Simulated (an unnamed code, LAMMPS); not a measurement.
# K+ BF4- in vinylene carbonate and gamma-butyrolactone and propylene carbonate on LiCl(100) at 330 K (161 atoms) in motion, part 2 of 3

Aim: follow K+ BF4- in vinylene carbonate and gamma-butyrolactone and propylene carbonate on LiCl(100) at 330 K (161 atoms) for a short time with forces from DFT, then look at structure and electrons in the last frame.

unnamed code; Kohn-Sham DFT, LDA, PAW (set soft_2), plane waves.

The cell: 32 Li, 32 Cl, 25 C, 18 O, 30 H, 4 B, 16 F and 4 K. The network of contacts between molecules at the start is that of the classical potential that made the cell. The functional has no dispersion term. The Brillouin zone is sampled at Γ only, in a cell whose shortest periodic width is 10 Å.

So far. Step 3 (Single point at the start): The r.m.s. force component of 1.0 eV/Å sets the starting point.

## (4) Dynamics at 330 K

A Langevin thermostat couples each atom to a heat bath, at the price of damped dynamics. The time step is 0.5 fs, short enough for the stretching of bonds to hydrogen.

Contents of input.yaml:

```yaml
crystal:
  lattice:
    - [10.28, 0.0, 0.0]
    - [0.0, 10.28, 0.0]
    - [0.0, 0.0, 22.11963]
  atoms:
    [... the 161 atom lines of step 3 ...]
kpoints:
  mp_grid: { grid: [1, 1, 1] }
hamiltonian:
  xc: lda
scf:
  occupations: { method: gaussian, width: 0.05 }
output:
  forces: true
md:
  timestep: 0.5
  n_steps: 118
  ensemble: nvt_langevin
  temperature: 330
  initial_velocities: maxwell_boltzmann
  seed: 9836
```

Run with:

```
> dft run input.yaml --threads 4 --pin off --max-ram 8192MiB --backend cpu --events-out ev --progress --plain --runs-dir out
```

What it wrote:

```text
Warning: md: disabling space-group detection — thermal motion breaks the input geometry's symmetry, so no spatial operation reduces the k-mesh or symmetrises the density; time reversal is kept, so that k and −k are solved as one point where they differ and the mesh holds both, and exact exchange and, on two spinor components, a DFT+U term hold to it where the run has them: [...]
[...]
Crystal: 161 atoms, lattice volume = 2337.567 Å³
Basis set: ecut = 420 eV, 45725 PW (Γ)
Bands: 520, of which v1, the nominal top of the filled ones, is band 359 counted from 1 (358 counted from 0)
Symmetry: 1 space group operations
k-points: 1
[...]
SCF iter   1: F=—  HF=-75808.252620 eV  |F-HF|=—  |Δ(HF+E_count)|=         —  Δρ=9.94e-3  dr2=1.98e0  ethr=1.77e-3  ⟨swp⟩=6.0  Hψ=2284  notcnv=0  defer=112
[...]
SCF iter  11: F=-75807.449319 eV  HF=-75807.449319 eV  |F-HF|=1.35e-8  |Δ(HF+E_count)|=   1.44e-7  Δρ=1.59e-6  dr2=6.78e-8  ethr=1.39e-11  ⟨swp⟩=4.0  Hψ=1434  notcnv=0
SCF 1 converged in 11 iterations: F = -75807.449319 eV  dr2 = 6.78e-8
[...]
md step     0: t =     0.00 fs  T =   328.0 K  F+E_penalty+E_count = -75807.44931872 eV  E_kin = 6.824928 eV  (11 SCF iters)
[... from here on, the SCF cycles and remarks between the steps are left out ...]
md step     1: t =     0.50 fs  T =   327.3 K  F+E_penalty+E_count = -75807.44375698 eV  E_kin = 6.811506 eV  (8 SCF iters)
md step     2: t =     1.00 fs  T =   333.2 K  F+E_penalty+E_count = -75807.55830134 eV  E_kin = 6.933312 eV  (8 SCF iters)
md step     3: t =     1.50 fs  T =   343.6 K  F+E_penalty+E_count = -75807.77727501 eV  E_kin = 7.150415 eV  (8 SCF iters)
md step     4: t =     2.00 fs  T =   360.6 K  F+E_penalty+E_count = -75808.06318087 eV  E_kin = 7.504456 eV  (9 SCF iters)
md step     5: t =     2.50 fs  T =   374.4 K  F+E_penalty+E_count = -75808.35013391 eV  E_kin = 7.791955 eV  (5 SCF iters)
md step     6: t =     3.00 fs  T =   384.8 K  F+E_penalty+E_count = -75808.56995789 eV  E_kin = 8.007007 eV  (6 SCF iters)
md step     7: t =     3.50 fs  T =   393.4 K  F+E_penalty+E_count = -75808.69433982 eV  E_kin = 8.187899 eV  (6 SCF iters)
md step     8: t =     4.00 fs  T =   401.1 K  F+E_penalty+E_count = -75808.72808843 eV  E_kin = 8.347443 eV  (6 SCF iters)
md step     9: t =     4.50 fs  T =   391.0 K  F+E_penalty+E_count = -75808.69945938 eV  E_kin = 8.136496 eV  (5 SCF iters)
md step    10: t =     5.00 fs  T =   393.6 K  F+E_penalty+E_count = -75808.65355791 eV  E_kin = 8.190997 eV  (9 SCF iters)
md step    11: t =     5.50 fs  T =   393.2 K  F+E_penalty+E_count = -75808.63835433 eV  E_kin = 8.182086 eV  (6 SCF iters)
md step    12: t =     6.00 fs  T =   393.1 K  F+E_penalty+E_count = -75808.69794302 eV  E_kin = 8.180167 eV  (5 SCF iters)
md step    13: t =     6.50 fs  T =   400.1 K  F+E_penalty+E_count = -75808.84101018 eV  E_kin = 8.327400 eV  (5 SCF iters)
md step    14: t =     7.00 fs  T =   414.0 K  F+E_penalty+E_count = -75809.04891503 eV  E_kin = 8.616260 eV  (5 SCF iters)
md step    15: t =     7.50 fs  T =   417.9 K  F+E_penalty+E_count = -75809.29012699 eV  E_kin = 8.696243 eV  (5 SCF iters)
md step    16: t =     8.00 fs  T =   429.4 K  F+E_penalty+E_count = -75809.53865589 eV  E_kin = 8.936983 eV  (6 SCF iters)
md step    17: t =     8.50 fs  T =   438.4 K  F+E_penalty+E_count = -75809.77334408 eV  E_kin = 9.122620 eV  (5 SCF iters)
md step    18: t =     9.00 fs  T =   445.0 K  F+E_penalty+E_count = -75809.96573230 eV  E_kin = 9.260652 eV  (5 SCF iters)
md step    19: t =     9.50 fs  T =   447.9 K  F+E_penalty+E_count = -75810.09695879 eV  E_kin = 9.320242 eV  (5 SCF iters)
md step    20: t =    10.00 fs  T =   451.9 K  F+E_penalty+E_count = -75810.14899400 eV  E_kin = 9.403715 eV  (9 SCF iters)
md step    21: t =    10.50 fs  T =   445.7 K  F+E_penalty+E_count = -75810.11784486 eV  E_kin = 9.274376 eV  (5 SCF iters)
md step    22: t =    11.00 fs  T =   440.8 K  F+E_penalty+E_count = -75810.04316865 eV  E_kin = 9.172615 eV  (6 SCF iters)
md step    23: t =    11.50 fs  T =   438.9 K  F+E_penalty+E_count = -75809.98153557 eV  E_kin = 9.133076 eV  (6 SCF iters)
[...]
md step   111: t =    55.50 fs  T =   374.7 K  F+E_penalty+E_count = -75808.91445975 eV  E_kin = 7.797788 eV  (6 SCF iters)
md step   112: t =    56.00 fs  T =   371.6 K  F+E_penalty+E_count = -75808.91357183 eV  E_kin = 7.734252 eV  (5 SCF iters)
md step   113: t =    56.50 fs  T =   372.6 K  F+E_penalty+E_count = -75808.88810379 eV  E_kin = 7.754363 eV  (5 SCF iters)
md step   114: t =    57.00 fs  T =   368.8 K  F+E_penalty+E_count = -75808.83742556 eV  E_kin = 7.674291 eV  (5 SCF iters)
md step   115: t =    57.50 fs  T =   364.5 K  F+E_penalty+E_count = -75808.77217786 eV  E_kin = 7.585671 eV  (6 SCF iters)
md step   116: t =    58.00 fs  T =   356.6 K  F+E_penalty+E_count = -75808.71249681 eV  E_kin = 7.421270 eV  (5 SCF iters)
md step   117: t =    58.50 fs  T =   355.6 K  F+E_penalty+E_count = -75808.65674161 eV  E_kin = 7.400120 eV  (5 SCF iters)
md step   118: t =    59.00 fs  T =   350.1 K  F+E_penalty+E_count = -75808.58881375 eV  E_kin = 7.285562 eV  (9 SCF iters)
SCF converged after 9 iterations
Free energy (F): -75808.588814 eV
[...]
Internal energy: -75808.588814 eV  (E = F + TS)
E sigma→0 (E₀):  -75808.588814 eV
Fermi energy:    2.606773 eV
[...]
--- Forces (eV/Å), atoms counted from 1 ---
  atom   1  Li    -0.50006927     0.05548637     0.08785622
  atom   2  Cl     0.08124907     0.12829849    -0.67263017
  atom   3  Li    -0.15144581    -0.16522661    -0.22231677
  atom   4  Cl    -0.03922966    -0.26533475     0.28683835
  atom   5  Li     0.18081366     0.06274996     0.50504183
  atom   6  Cl     0.41312784    -0.02330213    -0.24361801
  atom   7  Li     0.32053385     0.16346797     0.20229698
  atom   8  Cl    -0.18711686    -0.28027017    -0.19724469
  atom   9  Li    -0.16076853    -0.16629264     0.19877352
  atom  10  Cl     0.05762256     0.04089203     0.06687911
  atom  11  Li     0.08879532     0.20383363     0.42981181
  atom  12  Cl    -0.20785143    -0.00904455     0.12241486
  atom  13  Li     0.08781587    -0.04596170     0.20641751
  atom  14  Cl    -0.21883764    -0.14775459    -0.28045272
[...]
atom 160  K     -0.32897121     0.14057318     0.10535538
  atom 161  K      0.44531136     0.10448428     0.16921700
  max |Σ_I F_I| component: 1.50e-4 eV/Å
--- MD trajectory: 118 steps, t = 0.0 → 59.0 fs ---
  final state: T = 350.1 K   F+E_penalty+E_count = -75808.58881375 eV   E_kin = 7.285562 eV
```

Elapsed: 22 min, on 4 threads of Intel Xeon Platinum 8375C at 2.90GHz (Ice Lake), shared host; peak memory 3.6 GiB; 84 min of CPU time.

The program notes that it switched symmetry off.

Rows from the run:

| time (fs) | T (K) | potential (meV/atom) |
| --- | --- | --- |
| 0.0 | 328 | 0.0 |
| 4.0 | 401 | -7.9 |
| 8.0 | 429 | -13.0 |
| 12.0 | 441 | -15.7 |
| 15.5 | 417 | -12.2 |
| 19.5 | 374 | -7.9 |
| 23.5 | 350 | -5.8 |
| 27.5 | 354 | -7.4 |
| 31.5 | 345 | -7.8 |
| 35.5 | 315 | -3.3 |
| 39.5 | 307 | -2.1 |
| 43.5 | 318 | -2.3 |
| 47.0 | 348 | -4.9 |
| 51.0 | 359 | -6.6 |
| 55.0 | 376 | -9.0 |
| 59.0 | 350 | -7.1 |

Mean square displacement from the first frame to the last: Li 0.14 Å², Cl 0.039 Å², C 0.053 Å², O 0.085 Å², H 0.24 Å², B 0.019 Å², F 0.046 Å², K 0.050 Å².

Mean square displacement against time lag; 7 of 8 lines:

| time lag (fs) | B (Å²) | C (Å²) | Cl (Å²) | F (Å²) | H (Å²) | K (Å²) | Li (Å²) |
| --- | --- | --- | --- | --- | --- | --- | --- |
| 0.5 | 2.1e-5 | 2.2e-5 | 4.7e-6 | 1.3e-5 | 2.4e-4 | 4.5e-6 | 2.6e-5 |
| 2.5 | 5.1e-4 | 5.4e-4 | 1.2e-4 | 3.3e-4 | 0.00551 | 1.1e-4 | 6.5e-4 |
| 4.0 | 0.00126 | 0.00132 | 3.0e-4 | 8.3e-4 | 0.0127 | 2.9e-4 | 0.00165 |
| 6.5 | 0.00305 | 0.00314 | 7.6e-4 | 0.00214 | 0.0263 | 7.5e-4 | 0.00429 |
| 8.5 | 0.00472 | 0.00485 | 0.00128 | 0.00357 | 0.0367 | 0.00127 | 0.00722 |
| 11.0 | 0.00670 | 0.00709 | 0.00210 | 0.00575 | 0.0502 | 0.00209 | 0.0118 |
| 12.5 | 0.00768 | 0.00843 | 0.00267 | 0.00722 | 0.0592 | 0.00269 | 0.0150 |
| 15.0 | 0.00880 | 0.0105 | 0.00375 | 0.00987 | 0.0734 | 0.00383 | 0.0210 |
| 17.0 | 0.00916 | 0.0121 | 0.00472 | 0.0121 | 0.0814 | 0.00488 | 0.0262 |
| 18.5 | 0.00914 | 0.0132 | 0.00550 | 0.0138 | 0.0848 | 0.00575 | 0.0304 |
| 21.0 | 0.00876 | 0.0150 | 0.00691 | 0.0165 | 0.0878 | 0.00735 | 0.0376 |
| 23.0 | 0.00837 | 0.0164 | 0.00812 | 0.0187 | 0.0911 | 0.00875 | 0.0437 |
| 25.5 | 0.00816 | 0.0181 | 0.00974 | 0.0212 | 0.0983 | 0.0107 | 0.0514 |
| 27.0 | 0.00833 | 0.0192 | 0.0108 | 0.0227 | 0.103 | 0.0119 | 0.0560 |
| 29.5 | 0.00930 | 0.0210 | 0.0126 | 0.0248 | 0.110 | 0.0141 | 0.0639 |

The drift taken off is the plain mean over atoms, not the centre of mass, so with hydrogen in the cell the heavy atoms' values at short lags are too large.

Over the second half of 59 fs the temperature averages 339 K with swings of 23 K r.m.s. From first frame to last H has the largest mean square displacement, 0.24 Å² at the end; the farthest move is 0.85 Å. The count of bonds goes from 294 in the first frame to 292 in the last, by one set of cutoffs: 5 pairs passed out of them and 3 came within. The run spans 0.06 ps, too short for its means to be equilibrium values.

## (5) Distances and neighbours late in the run

The g(r) is a mean over the second half; what follows it is taken at the last frame.

Bonds before and after, by the cutoffs listed below:

| pair | bonds before | bonds after | mean before (Å) | mean after (Å) | spread before (Å) | spread after (Å) |
| --- | --- | --- | --- | --- | --- | --- |
| Cl-Li | 176 | 175 | 2.570 | 2.572 | 0.000 | 0.206 |
| Cl-K | 2 | 2 | 3.286 | 3.286 | 0.161 | 0.101 |
| Li-O | 1 | 1 | 2.261 | 1.667 | 0.000 | 0.000 |
| Li-F | 1 | 2 | 2.215 | 2.109 | 0.000 | 0.148 |
| H-C | 30 | 30 | 1.095 | 1.099 | 0.044 | 0.030 |
| C-C | 14 | 14 | 1.460 | 1.473 | 0.082 | 0.106 |
| C-O | 29 | 29 | 1.348 | 1.315 | 0.069 | 0.072 |
| O-K | 10 | 9 | 2.784 | 2.770 | 0.158 | 0.163 |
| F-B | 16 | 16 | 1.408 | 1.403 | 0.030 | 0.035 |
| F-K | 15 | 14 | 2.786 | 2.743 | 0.184 | 0.134 |

Density 1.76 g/cm³, 14.52 Å³ an atom.

Mean of 13 frames. g(r), total and by pair (bins of 0.2 Å):

| r (Å) | total | Cl-Cl | Cl-Li | Cl-H | Cl-C | Cl-O | Cl-F |
| --- | --- | --- | --- | --- | --- | --- | --- |
| 1.00 | 0.84 | 0.00 | 0.00 | 0.00 | 0.00 | 0.00 | 0.00 |
| 1.20 | 1.35 | 0.00 | 0.00 | 0.00 | 0.00 | 0.00 | 0.00 |
| 1.40 | 1.56 | 0.00 | 0.00 | 0.00 | 0.00 | 0.00 | 0.00 |
| 1.60 | 0.29 | 0.00 | 0.00 | 0.00 | 0.00 | 0.00 | 0.00 |
| 1.80 | 0.25 | 0.00 | 0.00 | 0.00 | 0.00 | 0.00 | 0.00 |
| 2.00 | 0.33 | 0.00 | 0.00 | 0.00 | 0.00 | 0.00 | 0.00 |
| 2.20 | 1.52 | 0.00 | 2.52 | 0.00 | 0.00 | 0.00 | 0.00 |
| 2.40 | 1.40 | 0.00 | 8.45 | 0.00 | 0.00 | 0.00 | 0.00 |
| 2.60 | 1.09 | 0.00 | 8.49 | 0.14 | 0.00 | 0.00 | 0.00 |
| 2.80 | 0.85 | 0.00 | 4.06 | 0.17 | 0.00 | 0.00 | 0.00 |
| 3.00 | 0.78 | 0.00 | 1.03 | 0.06 | 0.00 | 0.00 | 0.00 |
| 3.20 | 0.94 | 0.10 | 0.09 | 0.09 | 0.00 | 0.21 | 0.24 |
| 3.40 | 1.04 | 2.65 | 0.00 | 0.15 | 0.28 | 0.44 | 0.85 |
| 3.60 | 1.55 | 13.30 | 0.00 | 0.26 | 0.31 | 0.37 | 0.31 |
| 3.80 | 1.08 | 5.49 | 0.12 | 0.29 | 0.21 | 0.26 | 0.25 |
| 4.00 | 0.85 | 0.48 | 0.55 | 0.25 | 0.23 | 0.44 | 0.43 |
| 4.20 | 0.96 | 0.00 | 2.20 | 0.24 | 0.31 | 0.20 | 0.41 |
| 4.40 | 0.98 | 0.00 | 3.17 | 0.10 | 0.25 | 0.38 | 0.20 |
| 4.60 | 0.97 | 0.00 | 2.30 | 0.11 | 0.30 | 0.07 | 0.09 |
| 4.80 | 0.92 | 0.28 | 0.55 | 0.25 | 0.43 | 0.30 | 0.21 |
| 5.00 | 0.92 | 2.05 | 0.10 | 0.24 | 0.15 | 0.61 | 0.50 |
| 5.20 | 0.98 | 2.49 | 0.45 | 0.28 | 0.14 | 0.26 | 0.28 |
| 5.40 | 1.06 | 0.67 | 2.22 | 0.35 | 0.26 | 0.53 | 0.53 |
| 5.60 | 1.23 | 0.02 | 4.98 | 0.42 | 0.37 | 0.18 | 0.28 |
| 5.80 | 1.25 | 0.02 | 5.38 | 0.30 | 0.43 | 0.41 | 0.41 |
| 6.00 | 1.08 | 1.06 | 2.47 | 0.36 | 0.43 | 0.75 | 0.94 |
| 6.20 | 1.17 | 5.27 | 0.45 | 0.48 | 0.52 | 0.78 | 0.69 |
| 6.40 | 1.09 | 4.77 | 0.06 | 0.45 | 0.41 | 0.43 | 0.60 |

Bonds by pair of elements; cutoffs follow the first minimum of g(r), held within bounds set by covalent radii, and pairs that aren't listed don't count as bonded:

| pair A-B | cutoff (Å) | bonds | mean length (Å) | spread (Å) | shortest (Å) | B about A | A about B |
| --- | --- | --- | --- | --- | --- | --- | --- |
| Cl-Li | 3.06 | 175 | 2.57 | 0.206 | 2.22 | 5.47 | 5.47 |
| Cl-K | 3.73 | 2 | 3.29 | 0.101 | 3.19 | 0.062 | 0.5 |
| Li-O | 2.58 | 1 | 1.67 | 0 | 1.67 | 0.031 | 0.056 |
| Li-F | 2.46 | 2 | 2.11 | 0.148 | 1.96 | 0.062 | 0.125 |
| H-C | 1.34 | 30 | 1.10 | 0.03 | 1.03 | 1 | 1.2 |
| C-C | 1.85 | 14 | 1.47 | 0.106 | 1.29 | 1.12 | 1.12 |
| C-O | 1.73 | 29 | 1.31 | 0.072 | 1.17 | 1.16 | 1.61 |
| O-K | 3.15 | 9 | 2.77 | 0.163 | 2.54 | 0.5 | 2.25 |
| F-B | 1.72 | 16 | 1.40 | 0.035 | 1.33 | 1 | 4 |
| F-K | 3.18 | 14 | 2.74 | 0.134 | 2.62 | 0.875 | 3.5 |

How many atoms have how many bonded neighbours:

| element | mean | 1 | 2 | 3 | 4 | 5 | 6 | 7 | 8 |
| --- | --- | --- | --- | --- | --- | --- | --- | --- | --- |
| B | 4 | 0 | 0 | 0 | 4 | 0 | 0 | 0 | 0 |
| C | 3.48 | 0 | 0 | 13 | 12 | 0 | 0 | 0 | 0 |
| Cl | 5.53 | 0 | 0 | 0 | 1 | 13 | 18 | 0 | 0 |
| F | 2 | 4 | 8 | 4 | 0 | 0 | 0 | 0 | 0 |
| H | 1 | 30 | 0 | 0 | 0 | 0 | 0 | 0 | 0 |
| K | 6.25 | 0 | 0 | 0 | 0 | 2 | 0 | 1 | 1 |
| Li | 5.56 | 0 | 0 | 0 | 1 | 12 | 19 | 0 | 0 |
| O | 2.17 | 0 | 15 | 3 | 0 | 0 | 0 | 0 | 0 |

Bond angles, per cent of each kind in bins of 5°:

| angle (°) | Li-Cl-Li | Cl-Li-Cl | C-C-H | F-K-O | F-B-F |
| --- | --- | --- | --- | --- | --- |
| 55–60 | 0.0 | 0.0 | 0.0 | 3.1 | 0.0 |
| 60–65 | 0.0 | 0.0 | 0.0 | 3.1 | 0.0 |
| 65–70 | 0.0 | 0.0 | 0.0 | 12.5 | 0.0 |
| 70–75 | 1.0 | 0.5 | 0.0 | 6.2 | 0.0 |
| 75–80 | 5.3 | 4.8 | 0.0 | 6.2 | 0.0 |
| 80–85 | 16.7 | 12.1 | 0.0 | 3.1 | 0.0 |
| 85–90 | 19.9 | 23.2 | 0.0 | 6.2 | 0.0 |
| 90–95 | 21.2 | 18.9 | 0.0 | 9.4 | 0.0 |
| 95–100 | 11.9 | 11.6 | 0.0 | 6.2 | 0.0 |
| 100–105 | 3.3 | 7.1 | 4.7 | 0.0 | 20.8 |
| 105–110 | 0.8 | 1.3 | 23.3 | 3.1 | 29.2 |
| 110–115 | 0.0 | 0.5 | 37.2 | 12.5 | 37.5 |
| 115–120 | 0.0 | 0.0 | 18.6 | 3.1 | 12.5 |
| 120–125 | 0.0 | 0.0 | 2.3 | 3.1 | 0.0 |
| 125–130 | 0.0 | 0.0 | 0.0 | 0.0 | 0.0 |
| 130–135 | 0.0 | 0.0 | 0.0 | 6.2 | 0.0 |
| 135–140 | 0.0 | 0.0 | 11.6 | 0.0 | 0.0 |
| 140–145 | 0.0 | 0.0 | 2.3 | 6.2 | 0.0 |
| 145–150 | 0.0 | 0.0 | 0.0 | 0.0 | 0.0 |
| 150–155 | 0.5 | 0.8 | 0.0 | 0.0 | 0.0 |
| 155–160 | 1.0 | 2.3 | 0.0 | 6.2 | 0.0 |
| 160–165 | 2.3 | 3.3 | 0.0 | 3.1 | 0.0 |
| 165–170 | 7.6 | 7.1 | 0.0 | 0.0 | 0.0 |
| 170–175 | 5.3 | 4.8 | 0.0 | 0.0 | 0.0 |
| 175–180 | 3.3 | 1.8 | 0.0 | 0.0 | 0.0 |

Bond angles (no mean is given where the spread exceeds 20°):

| angle | count | mean (°) | spread (°) |
| --- | --- | --- | --- |
| Li-Cl-Li | 396 | - | - |
| Cl-Li-Cl | 396 | - | - |
| C-C-H | 43 | 116 | 10.2 |
| F-K-O | 32 | - | - |
| F-B-F | 24 | 109 | 4.5 |

Bond length by coordination (bonds to H left out):

| element | coordination | atoms | mean bond length (Å) |
| --- | --- | --- | --- |
| C | 3 | 13 | 1.31 |
| C | 4 | 12 | 1.50 |
| Cl | 4 | 1 | 2.55 |
| Cl | 5 | 13 | 2.57 |
| Cl | 6 | 18 | 2.59 |
| F | 1 | 4 | 1.41 |
| F | 2 | 8 | 2.07 |
| F | 3 | 4 | 2.19 |
| K | 5 | 2 | 2.76 |
| K | 7 | 1 | 2.80 |
| K | 8 | 1 | 2.84 |
| Li | 4 | 1 | 2.52 |
| Li | 5 | 12 | 2.55 |
| Li | 6 | 19 | 2.57 |
| O | 2 | 15 | 1.56 |
| O | 3 | 3 | 2.00 |

Rings of the network by King's shortest-path rule, up to 12 atoms, one path for each pair of neighbours; H, halogens, alkali and alkaline-earth atoms are left out, and the last column divides by all other atoms, bonded or not:

| ring size (atoms) | rings | per network atom |
| --- | --- | --- |
| 5 | 7 | 0.149 |

Counting bonds as in the table, all B atoms have 4, 52 % of C atoms have 3, 56 % of Cl atoms have 6 and 50 % of F atoms have 2 bonded neighbours. All rings counted have 5 atoms.

[end of part 2 of 3]

[Logs are printed without paths, hosts, clocks, repeated set-up lines and the standing remarks that a program may print on its own settings, such as how far it seeks lower states.]

[Hosts, paths, dates, database ids (printed as entryN), source tags and the programs' standing remarks are cut or masked in the printed files.]
